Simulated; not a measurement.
# H-terminated Si(111) with 2 oxygen atoms in back bonds of a 2×2 cell: bands and core levels

Aim: core-level components, unfolded bands and work function of H-terminated Si(111) with 2 oxygen atoms in back bonds of a 2×2 cell.

Calculated with an electronic-structure code; DFT, PBE, plane-wave PAW, default files, scalar-relativistic.

## 1. Set-up

The cell holds 34 atoms: 8 H, 24 Si and 2 O. Cell: a = 7.679 Å, b = 7.679 Å, c = 24.484 Å, α = 90.0°, β = 90.0°, γ = 60.0°. It derives from Si. How the cell was made: terminated face; group: H; share of top atoms: 1; rest: H; oxygen in back bonds: 2; lower face: H. Regions: ad, 6 atoms (4 H and 2 O); L1, 4 atoms (4 Si); L2, 4 atoms (4 Si); L3, 4 atoms (4 Si); mid, 4 atoms (4 Si); rest, 12 atoms (8 Si and 4 H). Vacuum lies along c.

## 2. Bands by layer

This is the main run. States are solved along the surface zone's path and weighed by where they lie along the normal, since photoemission sees the top layers. The cell holds 4 small cells, so the bands are unfolded.

input.yaml reads:

```yaml
crystal:
  lattice:
    - [7.6791796437, 0.0, 0.0]
    - [3.8395898218, 6.6503646517, 0.0]
    - [0.0, 0.0, 24.4837769138]
  atoms:
    - { symbol: H, position: [0.1757372551, -0.0878686275, 0.7206868471] }
    - { symbol: H, position: [0.478938221, 0.006443344, 0.6943949006] }
    - { symbol: H, position: [0.0022083137, 0.4988958431, 0.6912468731] }
    - { symbol: H, position: [0.478938221, 0.5146184351, 0.6943949006] }
    - { symbol: Si, position: [0.0797707292, -0.0398853646, 0.6657471133] }
    - { symbol: Si, position: [0.486956579, 0.0044366839, 0.6330632395] }
    - { symbol: Si, position: [0.0005723892, 0.4997138054, 0.6300053152] }
    - { symbol: Si, position: [0.486956579, 0.508606737, 0.6330632395] }
    - { symbol: O, position: [0.9265491036, 0.1999373755, 0.6598977625] }
    - { symbol: O, position: [0.9265491036, 0.8735135209, 0.6598977625] }
    - { symbol: Si, position: [0.8193519874, 0.3539896285, 0.6065251015] }
    - { symbol: Si, position: [0.3310524259, 0.3344737871, 0.5999496576] }
    - { symbol: Si, position: [0.8193519874, 0.8266583841, 0.6065251015] }
    - { symbol: Si, position: [0.3288325601, 0.83558372, 0.5997772432] }
    - { symbol: Si, position: [0.8343998254, 0.3244694631, 0.5088615358] }
    - { symbol: Si, position: [0.3318192717, 0.3340903641, 0.5046215669] }
    - { symbol: Si, position: [0.8343998254, 0.8411307115, 0.5088615358] }
    - { symbol: Si, position: [0.3314169218, 0.8342915391, 0.5044420263] }
    - { symbol: Si, position: [0.1639285962, 0.1677990634, 0.473488691] }
    - { symbol: Si, position: [0.6646625952, 0.1676687024, 0.4729696721] }
    - { symbol: Si, position: [0.1639285962, 0.6682723404, 0.473488691] }
    - { symbol: Si, position: [0.6715132443, 0.6642433779, 0.4763209149] }
    - { symbol: Si, position: [0.166666667, 0.1666666665, 0.377546039] }
    - { symbol: Si, position: [0.666666667, 0.1666666665, 0.377546039] }
    - { symbol: Si, position: [0.166666667, 0.6666666665, 0.377546039] }
    - { symbol: Si, position: [0.666666667, 0.6666666665, 0.377546039] }
    - { symbol: Si, position: [0.0, 0.0, 0.345534924] }
    - { symbol: Si, position: [0.5, 0.0, 0.345534924] }
    - { symbol: Si, position: [0.0, 0.5, 0.345534924] }
    - { symbol: Si, position: [0.5, 0.5, 0.345534924] }
    - { symbol: H, position: [0.0, 0.0, 0.285903602] }
    - { symbol: H, position: [0.5, 0.0, 0.285903602] }
    - { symbol: H, position: [0.0, 0.5, 0.285903602] }
    - { symbol: H, position: [0.5, 0.5, 0.285903602] }
kpoints:
  mp_grid: { grid: [3, 3, 1] }
scf:
  occupations: { method: fermi_dirac, width: 0.02 }
  n_extra_bands: 36
hamiltonian:
  xc: pbe
  pseudopotentials: { kind: paw }
output:
  forces: true
  write_potential: true
  volumetric_format: []
  efg: { contact_densities: true }
  dos:
    projected:
      site_lists:
        adsorbate: [0, 8, 9, 1, 2, 3]
        layer_1: [4, 5, 6, 7]
        layer_2: [10, 11, 12, 13]
        layer_3: [14, 15, 16, 17]
        middle: [18, 19, 20, 21]
        other_layers: [22, 23, 24, 25, 26, 27, 28, 29, 30, 31, 32, 33]
    de: 0.05
    e_range: [-30, 12]
    method: { smearing: { sigma: 0.12, scheme: gaussian } }
  eigenstates:
    kpoints:
      - [0.33333333, -0.33333333, 0.0]
      - [0.25, -0.375, 0.0]
      - [0.16666667, -0.41666667, 0.0]
      - [0.08333333, -0.45833333, 0.0]
      - [0.0, 0.5, 0.0]
      - [-0.08333333, 0.45833333, 0.0]
      # [... 29 more points ...]
      - [0.25, 0.5, 0.0]
      - [0.29166667, -0.41666667, 0.0]
    e_range: [-8.0, 6.0]
    unfold:
      supercell_matrix: [[2, 0, 0], [0, 2, 0], [0, 0, 1]]
      layers:
        axis: 3
        edges: [0.12253, 0.373014, 0.415817, 0.590773, 0.633209, 0.884058]
efield:
  axis: 3
  dipole_correction: true
```

Started as:

```
$ dft run input.yaml --threads 4 --pin off --max-ram 8192MiB --backend cpu --events-out ev --progress --plain --runs-dir out
```

Numbers of over 12 decimals in the logs are rounded to 6 here.

The program printed:

```text
scf.n_extra_bands = 36 over 58 filled bands (N_el = 116.0): the run solves 94 bands
Engine: dft, x86_64-unknown-linux-gnu
Pseudopotentials: kind: paw
Pseudopotential: H, paw, valence charge 1, recommended cutoff 420 eV (normal), H.paw
Pseudopotential: Si, paw, valence charge 4, recommended cutoff 420 eV (normal), Si.paw
Pseudopotential: O, paw, valence charge 6, recommended cutoff 420 eV (normal), O.paw
Functional definition: PBE
  parameter kappa = 0.804
  parameter beta = 0.066725
  exchange = pbe_x(kappa = kappa, mu = beta*pi^2/3)
  correlation = pbe_c(beta = beta)
Crystal: 34 atoms, lattice volume = 1250.370 Å³
Basis set: ecut = 420 eV, 24399 PW (Γ), exchange–correlation on 108×108×360 points (8 copies of the dense FFT grid, shifted against one another)
Bands: 94, of which v1, the nominal top of the filled ones, is band 58 counted from 1 (57 counted from 0)
Symmetry: 2 space group operations
Space group: Cm (ITA 8), of the structure as read, at distance tolerance 1.1e-4 Å
k-points: 4 of 9 (time reversal used)
Non-local potential: H, projectors of the file, l = 0: 2, l = 1: 1
Non-local potential: Si, projectors of the file, l = 0: 2, l = 1: 2, l = 2: 2
Non-local potential: O, projectors of the file, l = 0: 2, l = 1: 2, l = 2: 1
PAW form: soft (Blöchl's): semilocal exchange-correlation on the pseudo side does not see the compensation charge
PAW one-centre angular grid: H, 110 points (default); XC on 64 Gauss nodes
PAW one-centre angular grid: Si, 110 points (default); XC on 64 Gauss nodes
PAW one-centre angular grid: O, 110 points (default); XC on 64 Gauss nodes
Initial density: superposition of atomic densities (neutral atoms: chi_scale 0, normalization atom), corrected by the library's trained network
Initial wavefunctions: pseudopotential atomic-orbital guess
Functional: x = pbe(κ = 0.804, μ = 0.219515), c = pbe(β = 0.066725)
SCF iter   1: F=—  HF=-16520.785458 eV  |F-HF|=—  |Δ(HF+E_count)|=         —  Δρ=2.40e-3  dr2=4.75e-1  ethr=1.77e-3  p=-0.099 e·Å  D=-1.43e-2 V/Å  ΔV_dip=0.35 eV  dr2_dipole=1.57e-3  V_vac-E_F(+/−)=4.19/3.84 eV  ⟨swp⟩=7.8  Hψ=2078  notcnv=0  defer=39
efield: sawtooth ramp at fractional position 0.9533 (placed from the atoms, in the widest stretch of the axis that holds none; the zero of the levels goes with the place), width 0.1000; the density the first Hamiltonian is built on has a dipole p = -0.099 e·Å; the dipole correction subtracts the counter field D = -1.43e-2 V/Å, which shifts the + side's vacuum level by +0.35 eV against the − side's; the planar-averaged density in the ramp window peaks in size at 8.1e-6 e/Å³
preconditioner: auto → Resta (q_TF=auto, 1.836 Å⁻¹)  ε∞=2.7  [insulator: Δε(μ)=1.169 eV  Ē_g=8.584 eV  σ=0.020 eV  W_gap=1.00  n_scr=134 (ndim 8)  ℏωp=11.1 eV  f_vac=0.514  D(μ)=0.00/eV (n_scr^D=0)  ε∞_Penn≈2.7  vacuum switching on, ρ_ref=5.3e-3 e/Å³]
SCF iter   2: F=—  HF=-16520.719720 eV  |F-HF|=—  |Δ(HF+E_count)|=   6.57e-2  Δρ=1.36e-3  dr2=5.40e-2  ethr=4.10e-4  p=-0.126 e·Å  D=-1.83e-2 V/Å  ΔV_dip=0.45 eV  dr2_dipole=1.58e-3  V_vac-E_F(+/−)=4.58/4.13 eV  ⟨swp⟩=3.0  Hψ=497  notcnv=0  defer=119
SCF iter   3: F=—  HF=-16520.714184 eV  |F-HF|=—  |Δ(HF+E_count)|=   5.54e-3  Δρ=5.49e-4  dr2=5.33e-3  ethr=4.65e-5  p=-0.105 e·Å  D=-1.52e-2 V/Å  ΔV_dip=0.37 eV  dr2_dipole=6.40e-4  V_vac-E_F(+/−)=4.49/4.12 eV  ⟨swp⟩=3.0  Hψ=459  notcnv=0  defer=119
SCF iter   4: F=—  HF=-16520.715628 eV  |F-HF|=—  |Δ(HF+E_count)|=   1.44e-3  Δρ=2.81e-4  dr2=3.64e-3  ethr=4.59e-6  p=-0.128 e·Å  D=-1.85e-2 V/Å  ΔV_dip=0.45 eV  dr2_dipole=1.45e-3  V_vac-E_F(+/−)=4.54/4.09 eV  ⟨swp⟩=2.2  Hψ=502  notcnv=0  defer=119
SCF iter   5: F=—  HF=-16520.715657 eV  |F-HF|=—  |Δ(HF+E_count)|=   2.91e-5  Δρ=8.96e-5  dr2=1.68e-4  ethr=3.14e-6  p=-0.112 e·Å  D=-1.62e-2 V/Å  ΔV_dip=0.40 eV  dr2_dipole=2.10e-5  V_vac-E_F(+/−)=4.53/4.13 eV  ⟨swp⟩=2.0  Hψ=326  notcnv=0  defer=119
SCF iter   6: F=—  HF=-16520.715745 eV  |F-HF|=—  |Δ(HF+E_count)|=   8.85e-5  Δρ=4.70e-5  dr2=2.70e-5  ethr=1.45e-7  p=-0.114 e·Å  D=-1.65e-2 V/Å  ΔV_dip=0.40 eV  dr2_dipole=4.31e-7  V_vac-E_F(+/−)=4.53/4.13 eV  ⟨swp⟩=2.0  Hψ=489  notcnv=0  defer=119
SCF iter   7: F=—  HF=-16520.715530 eV  |F-HF|=—  |Δ(HF+E_count)|=   2.15e-4  Δρ=1.67e-5  dr2=3.78e-6  ethr=2.33e-8  p=-0.113 e·Å  D=-1.64e-2 V/Å  ΔV_dip=0.40 eV  dr2_dipole=1.33e-8  V_vac-E_F(+/−)=4.53/4.13 eV  ⟨swp⟩=2.0  Hψ=608  notcnv=0  defer=119
SCF iter   8: F=—  HF=-16520.715532 eV  |F-HF|=—  |Δ(HF+E_count)|=   2.37e-6  Δρ=3.68e-6  dr2=1.80e-7  ethr=3.26e-9  p=-0.114 e·Å  D=-1.64e-2 V/Å  ΔV_dip=0.40 eV  dr2_dipole=5.10e-13  V_vac-E_F(+/−)=4.54/4.13 eV  ⟨swp⟩=2.0  Hψ=489  notcnv=0  defer=119
SCF iter   9: F=-16520.715533 eV  HF=-16520.715533 eV  |F-HF|=6.05e-9  |Δ(HF+E_count)|=   2.86e-7  Δρ=1.02e-6  dr2=2.07e-8  ethr=8.62e-11  p=-0.114 e·Å  D=-1.64e-2 V/Å  ΔV_dip=0.40 eV  dr2_dipole=3.45e-13  V_vac-E_F(+/−)=4.54/4.13 eV  ⟨swp⟩=23.5  Hψ=3897  notcnv=0
SCF 1 converged in 9 iterations: F = -16520.715533 eV  dr2 = 2.07e-8
  greatest PAW one-centre occupation: 0.869 electrons in one spin orbital (limit 2), on the O atom at site 9 (counted from 0), in its partial waves of l = 0
NSCF: frozen V_eff on 37 k-points
efield: sawtooth ramp at fractional position 0.9533 (kept from the solve that this one continues, or follows in the run), width 0.1000; the density the first Hamiltonian is built on has a dipole p = -0.114 e·Å; the dipole correction subtracts the counter field D = -1.64e-2 V/Å, which shifts the + side's vacuum level by +0.40 eV against the − side's; the planar-averaged density in the ramp window peaks in size at 1.9e-6 e/Å³
WARN: The output density's exchange-correlation potential varies sharply where the density is thin. Do not read a vacuum level from v_tot or v_xc, or from such a field of the output density. On a cell that repeats whose density bears no net charge and no dipole along the vacuum's axis use v_es (v_loc + v_h of the components); under efield.dipole_correction with no amplitude use v_es + v_field, which holds any externa [...]
SCF converged after 9 iterations
Free energy (F): -16520.715533 eV
Harris-Foulkes:  -16520.715533 eV  (|F-HF|=6.05e-9)
Internal energy: -16520.715533 eV  (E = F + TS)
E sigma→0 (E₀):  -16520.715533 eV
Fermi energy:    0.112316 eV
Dipole field:    D = -0.016426 V/Å  (p = -0.113501 e·Å, saw-weighted, corrected)
Work function:   Φ+ = 4.5352 eV   Φ− = 4.1330 eV
Levels:          The Fermi level and band energies are counted from a zero that moves with the ramp; work functions are not
--- Per-component energies (eV) ---
  E_band       = -684.352152
  E_kinetic    = 1443.534198
  E_local      = -33519.010770  (includes V_loc(G=0)·N_el)
  E_nonlocal   = 733.978333
  E_hartree    = 16100.374467
  E_xc         = -1545.573243
  E_vxc        = -1404.507740  (∫ρ·V_xc dr)
  E_paw        = -12630.385031  (= ΣΔE_a)
  E_vpaw       = -139.352172  (= ΣTr[D̂ρ^β])
  E_aug_tail   = -0.004777  (compensation charges beyond the density's cutoff)
  E_efield     = 0.000932  (sawtooth field / dipole correction)
  E_vefield    = 0.259651  (∫n·V_field dr)
  E_ewald      = 12896.370357
  E_smearing   = -0.000000  (= −TS)
  E_closure    = 0.000000  (closes the sum)
  Σ components = -16520.715533   (vs F -16520.715533, Δ=0.00e0)
--- Forces (eV/Å), atoms counted from 1 ---
  atom   1  H      0.00899678    -0.00519430     0.01018829
  atom   2  H      0.00121095    -0.00279855     0.00252348
  atom   3  H     -0.00563472     0.00325321     0.00236471
  atom   4  H      0.00302909     0.00035056     0.00252348
  atom   5  Si    -0.02047866     0.01182336    -0.01964998
  atom   6  Si     0.00262261     0.01085824    -0.00368453
  atom   7  Si     0.00472476    -0.00272784     0.00142220
  atom   8  Si    -0.00809220    -0.00770037    -0.00368453
  atom   9  O      0.00679932    -0.00493199    -0.00988646
  atom  10  O      0.00767089    -0.00342239    -0.00988646
  atom  11  Si    -0.00308671    -0.00809511     0.00736688
  atom  12  Si    -0.00530254     0.00306142    -0.00556722
  atom  13  Si     0.00546722     0.00672072     0.00736688
  atom  14  Si    -0.00001751     0.00001011     0.01788658
  atom  15  Si    -0.00160573     0.00040684     0.00907601
  atom  16  Si     0.00145486    -0.00083997    -0.00020813
  atom  17  Si    -0.00115520     0.00118718     0.00907601
  atom  18  Si    -0.00037280     0.00021523    -0.00255384
  atom  19  Si     0.00052894     0.00490779    -0.00402788
  atom  20  Si     0.00498336    -0.00287714    -0.00428592
  atom  21  Si    -0.00398580    -0.00291197    -0.00402788
  atom  22  Si     0.00354101    -0.00204440    -0.00616597
  atom  23  Si    -0.06779139     0.03216223    -0.17090591
  atom  24  Si     0.02631109    -0.01519072    -0.24941483
  atom  25  Si    -0.06174900     0.04262795    -0.17090591
  atom  26  Si     0.10840492    -0.06258761     0.28165351
  atom  27  Si    -0.00129586     0.00074817     0.81078483
  atom  28  Si     0.02431413     0.05107156     0.89517530
  atom  29  Si     0.01289949    -0.00744752     0.81512763
  atom  30  Si    -0.03207220    -0.04659243     0.89517530
  atom  31  H      0.00020462    -0.00011814    -0.77857401
  atom  32  H     -0.01888782    -0.02797666    -0.77239677
  atom  33  H     -0.00641375     0.00370298    -0.77947314
  atom  34  H      0.01478459     0.03034567    -0.77239677
  max |Σ_I F_I| component: 1.49e-5 eV/Å
--- PAW observables at the nuclei: V_zz in 10²¹ V/m², potentials from the cell's mean, atoms counted from 1 ---
  atom   1  H  V_zz =    +1.330075   η = 0.0102   by run symmetry: allowed
            electrostatic potential = -35.021053 V   contact ρ = 3.002861 e/Å³
  atom   2  H  V_zz =    +1.310162   η = 0.0043   by run symmetry: allowed
            electrostatic potential = -34.612432 V   contact ρ = 2.896399 e/Å³
  atom   3  H  V_zz =    +1.320803   η = 0.0035   by run symmetry: allowed
            electrostatic potential = -35.066072 V   contact ρ = 2.925621 e/Å³
  atom   4  H  V_zz =    +1.310162   η = 0.0043   by run symmetry: allowed
            electrostatic potential = -34.612432 V   contact ρ = 2.896399 e/Å³
  atom   5  Si V_zz =    -3.083046   η = 0.9070   by run symmetry: allowed
            electrostatic potential = -1350.541554 V   contact ρ = 12807.061350 e/Å³
  atom   6  Si V_zz =    +1.080743   η = 0.4972   by run symmetry: allowed
            electrostatic potential = -1351.608060 V   contact ρ = 12809.575753 e/Å³
  atom   7  Si V_zz =    -0.917858   η = 0.9164   by run symmetry: allowed
            electrostatic potential = -1352.185455 V   contact ρ = 12809.973972 e/Å³
  atom   8  Si V_zz =    +1.080743   η = 0.4972   by run symmetry: allowed
            electrostatic potential = -1351.608060 V   contact ρ = 12809.575753 e/Å³
  atom   9  O  V_zz =    +7.883439   η = 0.7572   by run symmetry: allowed
            electrostatic potential = -613.830542 V   contact ρ = 2156.147323 e/Å³
  atom  10  O  V_zz =    +7.883439   η = 0.7572   by run symmetry: allowed
            electrostatic potential = -613.830542 V   contact ρ = 2156.147323 e/Å³
  atom  11  Si V_zz =    +4.649726   η = 0.8821   by run symmetry: allowed
            electrostatic potential = -1350.890910 V   contact ρ = 12810.032161 e/Å³
  atom  12  Si V_zz =    -0.206716   η = 0.6928   by run symmetry: allowed
            electrostatic potential = -1351.407145 V   contact ρ = 12809.997392 e/Å³
  atom  13  Si V_zz =    +4.649726   η = 0.8821   by run symmetry: allowed
            electrostatic potential = -1350.890910 V   contact ρ = 12810.032161 e/Å³
  atom  14  Si V_zz =    -1.762587   η = 0.0221   by run symmetry: allowed
            electrostatic potential = -1351.760204 V   contact ρ = 12809.699385 e/Å³
  atom  15  Si V_zz =    +0.962993   η = 0.3228   by run symmetry: allowed
            electrostatic potential = -1351.165574 V   contact ρ = 12811.035096 e/Å³
  atom  16  Si V_zz =    -0.229950   η = 0.3908   by run symmetry: allowed
            electrostatic potential = -1351.285817 V   contact ρ = 12810.336507 e/Å³
  atom  17  Si V_zz =    +0.962993   η = 0.3228   by run symmetry: allowed
            electrostatic potential = -1351.165574 V   contact ρ = 12811.035096 e/Å³
  atom  18  Si V_zz =    +1.055290   η = 0.2443   by run symmetry: allowed
            electrostatic potential = -1351.173021 V   contact ρ = 12810.540590 e/Å³
  atom  19  Si V_zz =    -0.129520   η = 0.9114   by run symmetry: allowed
            electrostatic potential = -1351.222625 V   contact ρ = 12810.455807 e/Å³
  atom  20  Si V_zz =    +0.098842   η = 0.4241   by run symmetry: allowed
            electrostatic potential = -1351.305423 V   contact ρ = 12810.311524 e/Å³
  atom  21  Si V_zz =    -0.129520   η = 0.9114   by run symmetry: allowed
            electrostatic potential = -1351.222625 V   contact ρ = 12810.455807 e/Å³
  atom  22  Si V_zz =    +0.445517   η = 0.7934   by run symmetry: allowed
            electrostatic potential = -1350.888266 V   contact ρ = 12811.027343 e/Å³
  atom  23  Si V_zz =    +0.082030   η = 0.3851   by run symmetry: allowed
            electrostatic potential = -1351.351990 V   contact ρ = 12810.119828 e/Å³
  atom  24  Si V_zz =    -0.146778   η = 0.3266   by run symmetry: allowed
            electrostatic potential = -1351.376972 V   contact ρ = 12810.088265 e/Å³
  atom  25  Si V_zz =    +0.082030   η = 0.3851   by run symmetry: allowed
            electrostatic potential = -1351.351990 V   contact ρ = 12810.119828 e/Å³
  atom  26  Si V_zz =    +1.197574   η = 0.0323   by run symmetry: allowed
            electrostatic potential = -1351.194369 V   contact ρ = 12810.359388 e/Å³
  atom  27  Si V_zz =    -1.824512   η = 0.0069   by run symmetry: allowed
            electrostatic potential = -1351.425923 V   contact ρ = 12809.562996 e/Å³
  atom  28  Si V_zz =    -1.845071   η = 0.0979   by run symmetry: allowed
            electrostatic potential = -1351.378098 V   contact ρ = 12809.577040 e/Å³
  atom  29  Si V_zz =    -1.837859   η = 0.0376   by run symmetry: allowed
            electrostatic potential = -1351.411463 V   contact ρ = 12809.565264 e/Å³
  atom  30  Si V_zz =    -1.845071   η = 0.0979   by run symmetry: allowed
            electrostatic potential = -1351.378098 V   contact ρ = 12809.577040 e/Å³
  atom  31  H  V_zz =    +1.588106   η = 0.0004   by run symmetry: allowed
            electrostatic potential = -34.612335 V   contact ρ = 3.005433 e/Å³
  atom  32  H  V_zz =    +1.587107   η = 0.0010   by run symmetry: allowed
            electrostatic potential = -34.544503 V   contact ρ = 3.001701 e/Å³
  atom  33  H  V_zz =    +1.587560   η = 0.0005   by run symmetry: allowed
            electrostatic potential = -34.601179 V   contact ρ = 3.005258 e/Å³
  atom  34  H  V_zz =    +1.587107   η = 0.0010   by run symmetry: allowed
            electrostatic potential = -34.544503 V   contact ρ = 3.001701 e/Å³
--- Band table (eV) ---
  k-point 0: bands = [... 54 lower, -1.0458, -0.6918, -0.5424, -0.4385, 0.6631, 0.8028, 0.8475, 1.0015, ... 32 higher]
  k-point 1: bands = [... 54 lower, -1.5871, -1.3377, -1.0854, -0.8108, 0.8771, 1.2372, 1.5029, 1.6481, ... 32 higher]
  k-point 2: bands = [... 54 lower, -1.4371, -1.2692, -1.0607, -0.7840, 0.8608, 1.1506, 1.5594, 1.7093, ... 32 higher]
  k-point 3: bands = [... 54 lower, -1.7210, -1.6644, -1.2754, -1.1917, 1.4277, 1.6557, 2.0281, 2.1642, ... 32 higher]
```

Elapsed: 2.9 min, on 4 threads of Intel Xeon at 2.80GHz (Skylake/Cascade Lake), shared host; peak memory 4.8 GiB.

This step gave:

```
free energy                                                         : -16520.7155 eV
Fermi energy                                                        : 0.1123 eV
symmetry operations                                                 : 2
gap on the k-mesh                                                   : 1.102 eV
zero of energy                                                      : valence-band maximum
share of occupied states in no projected shell                      : 0.0128 of the occupied states in the window
ionisation potential, upper face                                    : 5.086 eV
upper vacuum level less the lowest empty level (Kohn–Sham affinity) : 3.984 eV
ionisation potential, lower face                                    : 4.684 eV
```

[end of part 1 of 3]

[Logs are printed without paths, hosts, clocks, repeated set-up lines and the standing remarks that a program may print on its own settings, such as how far it seeks lower states.]

[Hosts, paths, dates, database ids (printed as entryN), source tags and the programs' standing remarks are cut or masked in the printed files.]

[Maps of the electrostatic potential energy from the program leave out the sawtooth potential of an applied field or a dipole correction, so their vacuum need not be flat; work functions include it.]
